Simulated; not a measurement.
## GeCl2 (model cell, started as fluorite), mode at q = (0, 0.25, 0.25) of 78.6i cm⁻¹, pattern of space group no. 92: energy from the parent against largest atomic shift, fitted and tested on a withheld row

System: GeCl2 (model cell, started as fluorite), mode at q = (0, 0.25, 0.25) of 78.6i cm⁻¹, pattern of space group no. 92, 4 Ge and 8 Cl in the cell. Cell as run: a = 4.589, b = 4.589, c = 12.980 Å, angles 90.0, 90.0, 90.0°, 12 atoms. From the study “What GeCl2 (model cell, started as fluorite) distorts into”.

Method: DFT PBEsol, scalar-relativistic, plane waves, PAW. Settings shared by all rows: cutoff 420 eV. Each path keeps the symmetry of its pattern, so a lower phase may lie along a pattern not tried. The volume moved by more than a tenth on the k mesh of the start, so the energy gain is rough. The starting cell was built on a prototype and not taken from a measurement, so the phase need not exist.

The table, with one value held back:

```
largest atomic shift (Å)  energy from the parent (meV/atom)
                       0                               0.00
                    0.04                              -0.67
                    0.08                              -2.55
                    0.14                                  ?
                    0.22                             -11.01
                    0.32                              -3.30
                    0.45                              55.61
```

What energy from the parent should the row at largest atomic shift = 0.14 Å hold? Fit a suitable law to the other rows.

**Law.** Measured from the parent, where it is zero, the energy is expanded in even powers of the amplitude, as for a mode whose two signs are alike. In symbols, E = c2 u² + c4 u⁴ + c6 u⁶, with energy from the parent in meV/atom.

**Fit.** Least squares on 5 rows gives c2 = -420.686, c4 = 4162.31 and c6 = -3598.63.

```
largest atomic shift (Å)  computed      fit  computed − fit
                    0.04     -0.67   -0.662          -0.008
                    0.08     -2.55   -2.523          -0.027
                    0.22    -11.01  -11.019           0.009
                    0.32     -3.30   -3.297          -0.003
                    0.45     55.61   55.610           0.000
```

The quadratic term is negative, so the parent is unstable along this mode; the fit's minimum lies at u = 0.233 Å, 11.1 meV/atom down.

**Prediction.** At largest atomic shift = 0.14 Å the law predicts -6.674 meV/atom. The computed value is -6.71 meV/atom, 0.036 below the prediction. The row lies between fitted rows, so this is an interpolation. The miss is 2.7 times the rms residual of the fit, 0.013.

Wall times in the study that this comes from, which may hold more runs than are used here (PBEsol, GeCl2, cutoff 420 eV), all on 4 threads of Arm Neoverse V2, shared host:

| run | atoms | k-mesh | q-mesh | runs | wall time |
| --- | --- | --- | --- | --- | --- |
| SCF | 3 | 6×6×6 | – | 1 | 0.42 s |
| cell relaxation | 3 | 6×6×6 | – | 1 | 1.5 s |
| cell relaxation | 3 | 8×8×8 | – | 1 | 1.3 s |
| SCF | 3 | 8×8×8 | – | 1 | 0.59 s |
| DFPT phonons and Raman tensors | 3 | 8×8×8 | – | 1 | 85 s |
| DFPT phonons | 3 | 8×8×8 | 4×4×4 | 1 | 2.1 min |
| SCF | 12 | 6×6×2 | – | 14 | 3.4 to 5.9 s each |
| cell relaxation | 12 | 6×6×2 | – | 1 | 55 s |

[Logs are printed without paths, hosts, clocks, repeated set-up lines and the standing remarks that a program may print on its own settings, such as how far it seeks lower states.]

[Hosts, paths, dates, database ids (printed as entryN), source tags and the programs' standing remarks are cut or masked in the printed files.]
